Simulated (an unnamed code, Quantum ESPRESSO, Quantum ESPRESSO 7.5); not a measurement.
## From contact to tunnelling: a Al chain with one bond drawn out

How fast does transmission decay with width? The series: a Al chain with one bond drawn out.

Main program and level: Quantum ESPRESSO 7.5; plane-wave DFT, PBE, GBRV ultrasoft pseudopotentials (cross-check by the unnamed code with PAW datasets).

This is a report of a sequence of runs, with most program output left out.

## 1. The structure

The cell holds 12 atoms: 12 Al. Cell: a = 7.500 Å, b = 7.500 Å, c = 29.300 Å, α = 90.0°, β = 90.0°, γ = 90.0°. Regions: left lead, 6 atoms (6 Al); right lead, 6 atoms (6 Al). Vacuum lies along a and b. The structure is stacked along c, and the current runs across the ab planes.

## 2. Ground state, 0.5 Å

One periodic cell holds a stretch of lead, the junction and more lead; the atoms stay as built.

Input file j0.scf.in:

```
&control
  prefix = 'j0.scf'
  outdir = './out'
  pseudo_dir = './pseudo'
  calculation = 'scf'
  tprnfor = .true.
/
&system
  ibrav = 0
  nat = 12
  ntyp = 1
  ecutwfc = 34
  ecutrho = 170
  occupations = 'smearing'
  smearing = 'mv'
  degauss = 0.01
/
&electrons
  conv_thr = 1e-07
  mixing_beta = 0.25
  electron_maxstep = 120
  mixing_mode = 'local-TF'
/
ATOMIC_SPECIES
  Al  26.9815  al_pbe_v1.uspp.F.UPF
CELL_PARAMETERS angstrom
  7.50000000000000 0.00000000000000 0.00000000000000
  0.00000000000000 7.50000000000000 0.00000000000000
  0.00000000000000 0.00000000000000 29.30000000000000
ATOMIC_POSITIONS crystal
  Al  0.500000000000 0.500000000000 0.000000000000
  Al  0.500000000000 0.500000000000 0.081911262799
  Al  0.500000000000 0.500000000000 0.163822525597
  Al  0.500000000000 0.500000000000 0.245733788396
  Al  0.500000000000 0.500000000000 0.327645051195
  Al  0.500000000000 0.500000000000 0.409556313993
  Al  0.500000000000 0.500000000000 0.508532423208
  Al  0.500000000000 0.500000000000 0.590443686007
  Al  0.500000000000 0.500000000000 0.672354948805
  Al  0.500000000000 0.500000000000 0.754266211604
  Al  0.500000000000 0.500000000000 0.836177474403
  Al  0.500000000000 0.500000000000 0.918088737201
K_POINTS automatic
  1 1 3 0 0 0
```

Launch:

```sh
$ OMP_NUM_THREADS=1 mpirun -n 4 pw.x -nk 1 -in j0.scf.in > j0.scf.out
```

Hardware: 4 MPI ranks of Arm Neoverse V1, shared host.

Read from the output:

- free energy: -1071.4581 eV
- Fermi energy: -2.538 eV

The run needed 26 iterations to bring the estimated error under 1e-07 Ry; the largest force on any atom, held or free, is 1.76 eV/Å.

## 3. Transmission with pwcond.x, 0.5 Å

prefixt takes both regions from one run: the lead from 0 to bdl, the scattering region from bdl to bds (units of alat). ikind = 1 puts the same lead on both sides. The program's T_tot counts both spins in a run without spin; the tables below give T per spin.

Input file j0.cond.in:

```
&inputcond
  outdir = './out'
  prefixt = 'j0.scf'
  tran_file = 'j0.cond.dat'
  bdl = 0.6400000000
  bds = 3.9066666667
  ikind = 1
  ewind = 4.0
  epsproj = 1e-05
  nz1 = 7
  energy0 = 2.0
  denergy = -0.1
/
1
  0.00000000 0.00000000 1.00000000
41
```

Launch:

```sh
$ OMP_NUM_THREADS=1 mpirun -n 4 pwcond.x -in j0.cond.in > j0.cond.out
```

This step gave:

* lead channels at the Fermi level, one spin: 2
* transmission at the Fermi level, one spin: 1.831
* conductance: 1.831 G₀

Per spin. Open channels against energy, zero at the Fermi level:

energy (eV), open channels and a bar:
```
    -2.00       1.00 ##########
    -1.90       1.00 ##########
    -1.80       1.00 ##########
    -1.70       1.00 ##########
    -1.60       1.00 ##########
    -1.50       1.00 ##########
    -1.40       1.00 ##########
    -1.20       0.00 
    -1.10       0.00 
    -1.00       0.00 
    -0.90       0.00 
    -0.80       0.00 
    -0.70       0.00 
    -0.60       0.00 
    -0.50       0.00 
    -0.40       0.00 
    -0.30       2.00 ####################
    -0.20       2.00 ####################
    -0.10       2.00 ####################
     0.00       2.00 ####################
     0.10       2.00 ####################
     0.20       2.00 ####################
     0.30       2.00 ####################
     0.40       2.00 ####################
     0.50       2.00 ####################
     0.60       2.00 ####################
     0.70       2.00 ####################
     0.80       2.00 ####################
     0.90       3.00 ##############################
     1.00       3.00 ##############################
     1.10       3.00 ##############################
     1.20       3.00 ##############################
     1.40       3.00 ##############################
     1.50       3.00 ##############################
     1.60       3.00 ##############################
     1.70       3.00 ##############################
     1.80       3.00 ##############################
     1.90       3.00 ##############################
     2.00       3.00 ##############################
```

Per spin. Transmission against energy, zero at the Fermi level:

| energy (eV) | transmission |
| --- | --- |
| -2.00 | 0.947 |
| -1.80 | 0.965 |
| -1.60 | 0.980 |
| -1.40 | 0.990 |
| -1.20 | 0 |
| -1.00 | 0 |
| -0.90 | 0 |
| -0.70 | 0 |
| -0.50 | 0 |
| -0.30 | 1.36 |
| -0.10 | 1.79 |
| 0.00 | 1.83 |
| 0.10 | 1.76 |
| 0.30 | 1.59 |
| 0.50 | 1.54 |
| 0.70 | 1.52 |
| 0.90 | 1.60 |
| 1.00 | 1.78 |
| 1.20 | 1.98 |
| 1.40 | 2.16 |
| 1.60 | 2.28 |
| 1.80 | 2.36 |
| 2.00 | 2.41 |

## 4. The same in the unnamed code, 0.5 Å

A second code with its own PAW datasets, on the same atoms.

Level of this step: plane-wave DFT, PBE, unnamed-code PAW (unnamed code).

Input file input.yaml:

```yaml
crystal:
  lattice:
    - [7.5, 0.0, 0.0]
    - [0.0, 7.5, 0.0]
    - [0.0, 0.0, 29.3]
  atoms:
    - { symbol: Al, position: [0.5, 0.5, 0.0] }
    - { symbol: Al, position: [0.5, 0.5, 0.0819112628] }
    - { symbol: Al, position: [0.5, 0.5, 0.1638225256] }
    - { symbol: Al, position: [0.5, 0.5, 0.2457337884] }
    - { symbol: Al, position: [0.5, 0.5, 0.3276450512] }
    - { symbol: Al, position: [0.5, 0.5, 0.409556314] }
    - { symbol: Al, position: [0.5, 0.5, 0.5085324232] }
    - { symbol: Al, position: [0.5, 0.5, 0.590443686] }
    - { symbol: Al, position: [0.5, 0.5, 0.6723549488] }
    - { symbol: Al, position: [0.5, 0.5, 0.7542662116] }
    - { symbol: Al, position: [0.5, 0.5, 0.8361774744] }
    - { symbol: Al, position: [0.5, 0.5, 0.9180887372] }
kpoints:
  mp_grid: { grid: [1, 1, 4] }
hamiltonian:
  xc: pbe
scf:
  occupations: { method: fermi_dirac, width: 0.1 }
  convergence: { dr2_threshold: 1.0e-08 }
output:
  transmission:
    leads: [[0, 1]]
    e_range: [-2.0, 2.0]
    de: 0.05
    kmesh: [1, 1]
    reduced_basis: true
  write_potential: true
  write_density: true
  volumetric_format: npy
```

Launch:

```sh
$ dft run input.yaml --threads 4 --pin off --max-ram 8192MiB --backend cpu --events-out ev --progress --plain --runs-dir out
```

The job ended after 25 s (4 threads; peak memory 1.4 GiB).

Read from the output:

- free energy: -6426.4943 eV
- energy at zero smearing: -6426.2037 eV
- smearing term TS: 0.5812 eV
- Fermi energy: -2.498 eV
- symmetry operations: 16
- transmission at the Fermi level, one spin: 1.747
- step of the lead's Hamiltonian over a period: 5.7 meV

Per spin. The transmission by energy, zero at the Fermi level:

energy (eV), transmission and a bar:
```
   -2.000       0.95 ############
   -1.800       0.97 ############
   -1.600       0.99 ############
   -1.400       1.00 ############
   -1.200       0.00 
   -1.000       0.00 
   -0.800       0.00 
   -0.600       0.00 
   -0.400       0.61 ########
   -0.200       1.64 ####################
    0.000       1.75 ######################
    0.200       1.67 #####################
    0.400       1.59 ####################
    0.600       1.54 ###################
    0.800       1.54 ###################
    1.000       1.85 #######################
    1.200       2.08 ##########################
    1.400       2.21 ###########################
    1.600       2.29 #############################
    1.800       2.36 #############################
    2.000       2.41 ##############################
```

Per spin. The open channels by energy, zero at the Fermi level:

| energy (eV) | open channels |
| --- | --- |
| -2.00 | 1 |
| -1.90 | 1 |
| -1.80 | 1 |
| -1.70 | 1 |
| -1.55 | 1 |
| -1.45 | 1 |
| -1.35 | 1 |
| -1.25 | 0 |
| -1.15 | 0 |
| -1.05 | 0 |
| -0.90 | 0 |
| -0.80 | 0 |
| -0.70 | 0 |
| -0.60 | 0 |
| -0.50 | 0 |
| -0.40 | 2 |
| -0.25 | 2 |
| -0.15 | 2 |
| -0.05 | 2 |
| 0.00 | 2 |
| 0.05 | 2 |
| 0.15 | 2 |
| 0.25 | 2 |
| 0.40 | 2 |
| 0.50 | 2 |
| 0.60 | 2 |
| 0.70 | 2 |
| 0.80 | 2 |
| 0.90 | 3 |
| 1.05 | 3 |
| 1.15 | 3 |
| 1.25 | 3 |
| 1.35 | 3 |
| 1.45 | 3 |
| 1.55 | 3 |
| 1.70 | 3 |
| 1.80 | 3 |
| 1.90 | 3 |
| 2.00 | 3 |

The unnamed code finds T = 1.75 against pwcond's 1.83.

## 5. Ground state, 1.2 Å

Level of this step: plane-wave DFT, PBE, GBRV ultrasoft pseudopotentials (Quantum ESPRESSO 7.5).

Input file j1.scf.in:

```
&control
  prefix = 'j1.scf'
  outdir = './out'
  pseudo_dir = './pseudo'
  calculation = 'scf'
  tprnfor = .true.
/
&system
  ibrav = 0
  nat = 12
  ntyp = 1
  ecutwfc = 34
  ecutrho = 170
  occupations = 'smearing'
  smearing = 'mv'
  degauss = 0.01
/
&electrons
  conv_thr = 1e-07
  mixing_beta = 0.25
  electron_maxstep = 120
  mixing_mode = 'local-TF'
/
ATOMIC_SPECIES
  Al  26.9815  al_pbe_v1.uspp.F.UPF
CELL_PARAMETERS angstrom
  7.50000000000000 0.00000000000000 0.00000000000000
  0.00000000000000 7.50000000000000 0.00000000000000
  0.00000000000000 0.00000000000000 30.00000000000000
ATOMIC_POSITIONS crystal
  Al  0.500000000000 0.500000000000 0.000000000000
  Al  0.500000000000 0.500000000000 0.080000000000
  Al  0.500000000000 0.500000000000 0.160000000000
  Al  0.500000000000 0.500000000000 0.240000000000
  Al  0.500000000000 0.500000000000 0.320000000000
  Al  0.500000000000 0.500000000000 0.400000000000
  Al  0.500000000000 0.500000000000 0.520000000000
  Al  0.500000000000 0.500000000000 0.600000000000
  Al  0.500000000000 0.500000000000 0.680000000000
  Al  0.500000000000 0.500000000000 0.760000000000
  Al  0.500000000000 0.500000000000 0.840000000000
  Al  0.500000000000 0.500000000000 0.920000000000
K_POINTS automatic
  1 1 3 0 0 0
```

Launch:

```sh
$ OMP_NUM_THREADS=1 mpirun -n 4 pw.x -nk 1 -in j1.scf.in > j1.scf.out
```

This step gave:

* free energy: -1070.4573 eV
* Fermi energy: -2.550 eV

## 6. Transmission with pwcond.x, 1.2 Å

Input file j1.cond.in:

```
&inputcond
  outdir = './out'
  prefixt = 'j1.scf'
  tran_file = 'j1.cond.dat'
  bdl = 0.6400000000
  bds = 4.0000000000
  ikind = 1
  ewind = 4.0
  epsproj = 1e-05
  nz1 = 7
  energy0 = 2.0
  denergy = -0.1
/
1
  0.00000000 0.00000000 1.00000000
41
```

Launch:

```sh
$ OMP_NUM_THREADS=1 mpirun -n 4 pwcond.x -in j1.cond.in > j1.cond.out
```

Read from the output:

```
transmission at the Fermi level, one spin : 0.8203
conductance                               : 0.8203 G₀
```

Per spin. Transmission against energy, zero at the Fermi level:

| energy (eV) | transmission |
| --- | --- |
| -2.00 | 0.419 |
| -1.90 | 0.431 |
| -1.70 | 0.443 |
| -1.60 | 0.434 |
| -1.40 | 0.309 |
| -1.30 | 0 |
| -1.20 | 0 |
| -1.00 | 0 |
| -0.90 | 0 |
| -0.80 | 0 |
| -0.60 | 0 |
| -0.50 | 0 |
| -0.30 | 0.0909 |
| -0.20 | 0.369 |
| -0.10 | 0.696 |
| 0.00 | 0.820 |
| 0.10 | 0.701 |
| 0.20 | 0.552 |
| 0.30 | 0.464 |
| 0.50 | 0.422 |
| 0.60 | 0.431 |
| 0.80 | 0.453 |
| 0.90 | 0.479 |
| 1.00 | 0.538 |
| 1.20 | 0.660 |
| 1.30 | 0.720 |
| 1.40 | 0.783 |
| 1.60 | 0.906 |
| 1.70 | 0.964 |
| 1.90 | 1.07 |
| 2.00 | 1.11 |

T goes from 1.83 to 0.820, a factor of 2.2.

## 7. Cross-check with the unnamed code, 1.2 Å

Level of this step: plane-wave DFT, PBE, unnamed-code PAW (unnamed code).

Input file input.yaml:

```yaml
crystal:
  lattice:
    - [7.5, 0.0, 0.0]
    - [0.0, 7.5, 0.0]
    - [0.0, 0.0, 30.0]
  atoms:
    - { symbol: Al, position: [0.5, 0.5, 0.0] }
    - { symbol: Al, position: [0.5, 0.5, 0.08] }
    - { symbol: Al, position: [0.5, 0.5, 0.16] }
    - { symbol: Al, position: [0.5, 0.5, 0.24] }
    - { symbol: Al, position: [0.5, 0.5, 0.32] }
    - { symbol: Al, position: [0.5, 0.5, 0.4] }
    - { symbol: Al, position: [0.5, 0.5, 0.52] }
    - { symbol: Al, position: [0.5, 0.5, 0.6] }
    - { symbol: Al, position: [0.5, 0.5, 0.68] }
    - { symbol: Al, position: [0.5, 0.5, 0.76] }
    - { symbol: Al, position: [0.5, 0.5, 0.84] }
    - { symbol: Al, position: [0.5, 0.5, 0.92] }
kpoints:
  mp_grid: { grid: [1, 1, 4] }
hamiltonian:
  xc: pbe
scf:
  occupations: { method: fermi_dirac, width: 0.1 }
  convergence: { dr2_threshold: 1.0e-08 }
output:
  transmission:
    leads: [[0, 1]]
    e_range: [-2.0, 2.0]
    de: 0.05
    kmesh: [1, 1]
    reduced_basis: true
  write_potential: true
  write_density: true
  volumetric_format: npy
  elf: true
```

Launch:

```sh
$ dft run input.yaml --threads 4 --pin off --max-ram 8192MiB --backend cpu --events-out ev --progress --plain --runs-dir out
```

Run time: 30 s. Hardware: 4 threads; peak memory 1.5 GiB; 1.7 min of CPU time.

Numbers from this step:

| Property | Result |
| --- | --- |
| free energy | -6425.6074 eV |
| energy at zero smearing | -6425.2328 eV |
| smearing term TS | 0.7492 eV |
| Fermi energy | -2.509 eV |
| transmission at the Fermi level, one spin | 0.6003 |
| step of the lead's Hamiltonian over a period | 10.2 meV |

Per spin. The transmission by energy, zero at the Fermi level:

energy (eV), transmission and a bar:
```
    -2.00       0.38 ##########
    -1.90       0.39 ###########
    -1.80       0.39 ###########
    -1.70       0.40 ###########
    -1.55       0.39 ###########
    -1.45       0.35 ##########
    -1.35       0.25 #######
    -1.25       0.00 
    -1.15       0.00 
    -1.05       0.00 
    -0.90       0.00 
    -0.80       0.00 
    -0.70       0.00 
    -0.60       0.00 
    -0.50       0.00 
    -0.40       0.00 
    -0.25       0.21 ######
    -0.15       0.42 ###########
    -0.05       0.57 ################
     0.00       0.60 ################
     0.05       0.60 ################
     0.15       0.56 ###############
     0.25       0.50 ##############
     0.40       0.45 ############
     0.50       0.44 ############
     0.60       0.43 ############
     0.70       0.44 ############
     0.80       0.45 ############
     0.90       0.48 #############
     1.05       0.60 ################
     1.15       0.66 ##################
     1.25       0.72 ####################
     1.35       0.78 #####################
     1.45       0.84 #######################
     1.55       0.89 ########################
     1.70       0.96 ##########################
     1.80       1.01 ############################
     1.90       1.06 #############################
     2.00       1.10 ##############################
```

The unnamed code finds T = 0.600 against pwcond's 0.820.

## 8. Ground state, 2 Å

Level of this step: plane-wave DFT, PBE, GBRV ultrasoft pseudopotentials (Quantum ESPRESSO 7.5).

Input file j2.scf.in:

```
&control
  prefix = 'j2.scf'
  outdir = './out'
  pseudo_dir = './pseudo'
  calculation = 'scf'
  tprnfor = .true.
/
&system
  ibrav = 0
  nat = 12
  ntyp = 1
  ecutwfc = 34
  ecutrho = 170
  occupations = 'smearing'
  smearing = 'mv'
  degauss = 0.01
/
&electrons
  conv_thr = 1e-07
  mixing_beta = 0.25
  electron_maxstep = 120
  mixing_mode = 'local-TF'
/
ATOMIC_SPECIES
  Al  26.9815  al_pbe_v1.uspp.F.UPF
CELL_PARAMETERS angstrom
  7.50000000000000 0.00000000000000 0.00000000000000
  0.00000000000000 7.50000000000000 0.00000000000000
  0.00000000000000 0.00000000000000 30.80000000000000
ATOMIC_POSITIONS crystal
  Al  0.500000000000 0.500000000000 0.000000000000
  Al  0.500000000000 0.500000000000 0.077922077922
  Al  0.500000000000 0.500000000000 0.155844155844
  Al  0.500000000000 0.500000000000 0.233766233766
  Al  0.500000000000 0.500000000000 0.311688311688
  Al  0.500000000000 0.500000000000 0.389610389610
  Al  0.500000000000 0.500000000000 0.532467532468
  Al  0.500000000000 0.500000000000 0.610389610390
  Al  0.500000000000 0.500000000000 0.688311688312
  Al  0.500000000000 0.500000000000 0.766233766234
  Al  0.500000000000 0.500000000000 0.844155844156
  Al  0.500000000000 0.500000000000 0.922077922078
K_POINTS automatic
  1 1 3 0 0 0
```

Launch:

```sh
$ OMP_NUM_THREADS=1 mpirun -n 4 pw.x -nk 1 -in j2.scf.in > j2.scf.out
```

This step gave:

| Item | Value |
| --- | --- |
| free energy | -1070.2338 eV |
| Fermi energy | -2.602 eV |

## 9. The open system, 2 Å

Input file j2.cond.in:

```
&inputcond
  outdir = './out'
  prefixt = 'j2.scf'
  tran_file = 'j2.cond.dat'
  bdl = 0.6400000000
  bds = 4.1066666667
  ikind = 1
  ewind = 4.0
  epsproj = 1e-05
  nz1 = 7
  energy0 = 2.0
  denergy = -0.1
/
1
  0.00000000 0.00000000 1.00000000
41
```

Launch:

```sh
$ OMP_NUM_THREADS=1 mpirun -n 4 pwcond.x -in j2.cond.in > j2.cond.out
```

This step gave:

| Property | Result |
| --- | --- |
| transmission at the Fermi level, one spin | 0.05130 |
| conductance | 0.05130 G₀ |

Per spin. Table of transmission by energy, zero at the Fermi level:

energy (eV), transmission and a bar:
```
    -2.00      0.039 ####
    -1.90      0.040 ####
    -1.70      0.039 ####
    -1.60      0.037 ####
    -1.40      0.024 ##
    -1.30      0.011 #
    -1.20      0.000 
    -1.00      0.000 
    -0.90      0.000 
    -0.80      0.000 
    -0.60      0.000 
    -0.50      0.000 
    -0.30      0.001 
    -0.20      0.008 #
    -0.10      0.035 ####
     0.00      0.051 #####
     0.10      0.047 #####
     0.20      0.040 ####
     0.30      0.036 ####
     0.50      0.034 ####
     0.60      0.036 ####
     0.80      0.046 #####
     0.90      0.054 ######
     1.00      0.076 ########
     1.20      0.094 ##########
     1.30      0.132 ##############
     1.40      0.153 ################
     1.60      0.193 ####################
     1.70      0.215 ######################
     1.90      0.264 ###########################
     2.00      0.292 ##############################
```

T goes from 0.820 to 0.0513, a factor of 16.

## 10. The same in the unnamed code, 2 Å

Level of this step: plane-wave DFT, PBE, unnamed-code PAW (unnamed code).

Input file input.yaml:

```yaml
crystal:
  lattice:
    - [7.5, 0.0, 0.0]
    - [0.0, 7.5, 0.0]
    - [0.0, 0.0, 30.8]
  atoms:
    - { symbol: Al, position: [0.5, 0.5, 0.0] }
    - { symbol: Al, position: [0.5, 0.5, 0.0779220779] }
    - { symbol: Al, position: [0.5, 0.5, 0.1558441558] }
    - { symbol: Al, position: [0.5, 0.5, 0.2337662338] }
    - { symbol: Al, position: [0.5, 0.5, 0.3116883117] }
    - { symbol: Al, position: [0.5, 0.5, 0.3896103896] }
    - { symbol: Al, position: [0.5, 0.5, 0.5324675325] }
    - { symbol: Al, position: [0.5, 0.5, 0.6103896104] }
    - { symbol: Al, position: [0.5, 0.5, 0.6883116883] }
    - { symbol: Al, position: [0.5, 0.5, 0.7662337662] }
    - { symbol: Al, position: [0.5, 0.5, 0.8441558442] }
    - { symbol: Al, position: [0.5, 0.5, 0.9220779221] }
kpoints:
  mp_grid: { grid: [1, 1, 4] }
hamiltonian:
  xc: pbe
scf:
  occupations: { method: fermi_dirac, width: 0.1 }
  convergence: { dr2_threshold: 1.0e-08 }
output:
  transmission:
    leads: [[0, 1]]
    e_range: [-2.0, 2.0]
    de: 0.05
    kmesh: [1, 1]
    reduced_basis: true
  write_potential: true
  write_density: true
  volumetric_format: npy
```

Launch:

```sh
$ dft run input.yaml --threads 4 --pin off --max-ram 8192MiB --backend cpu --events-out ev --progress --plain --runs-dir out
```

It took 28 s on 4 threads; peak memory 1.5 GiB.

This step gave:

```
free energy                                  : -6425.3793 eV
energy at zero smearing                      : -6425.0188 eV
smearing term TS                             : 0.7210 eV
Fermi energy                                 : -2.562 eV
transmission at the Fermi level, one spin    : 0.04566
step of the lead's Hamiltonian over a period : 9 meV
```

Per spin. Transmission against energy, zero at the Fermi level:

| energy (eV) | transmission |
| --- | --- |
| -2.00 | 0.0404 |
| -1.85 | 0.0410 |
| -1.70 | 0.0397 |
| -1.60 | 0.0370 |
| -1.45 | 0.0285 |
| -1.30 | 0.00931 |
| -1.15 | 0 |
| -1.05 | 0 |
| -0.90 | 0 |
| -0.75 | 0 |
| -0.60 | 0 |
| -0.50 | 0 |
| -0.35 | 8.9e-4 |
| -0.20 | 0.0119 |
| -0.05 | 0.0392 |
| 0.00 | 0.0457 |
| 0.05 | 0.0487 |
| 0.20 | 0.0465 |
| 0.35 | 0.0429 |
| 0.50 | 0.0431 |
| 0.60 | 0.0450 |
| 0.75 | 0.0499 |
| 0.90 | 0.0580 |
| 1.05 | 0.0912 |
| 1.15 | 0.112 |
| 1.30 | 0.144 |
| 1.45 | 0.175 |
| 1.60 | 0.208 |
| 1.70 | 0.231 |
| 1.85 | 0.267 |
| 2.00 | 0.306 |

The unnamed code finds T = 0.0457 against pwcond's 0.0513.

(Part 1 of 2 ends here.)

[Logs are printed without paths, hosts, clocks, repeated set-up lines and the standing remarks that a program may print on its own settings, such as how far it seeks lower states.]

[Hosts, paths, dates, database ids (printed as entryN), source tags and the programs' standing remarks are cut or masked in the printed files.]

[Maps of the electrostatic potential energy from the unnamed code leave out the sawtooth potential of an applied field or a dipole correction, so their vacuum need not be flat; planar profiles and work functions include it.]
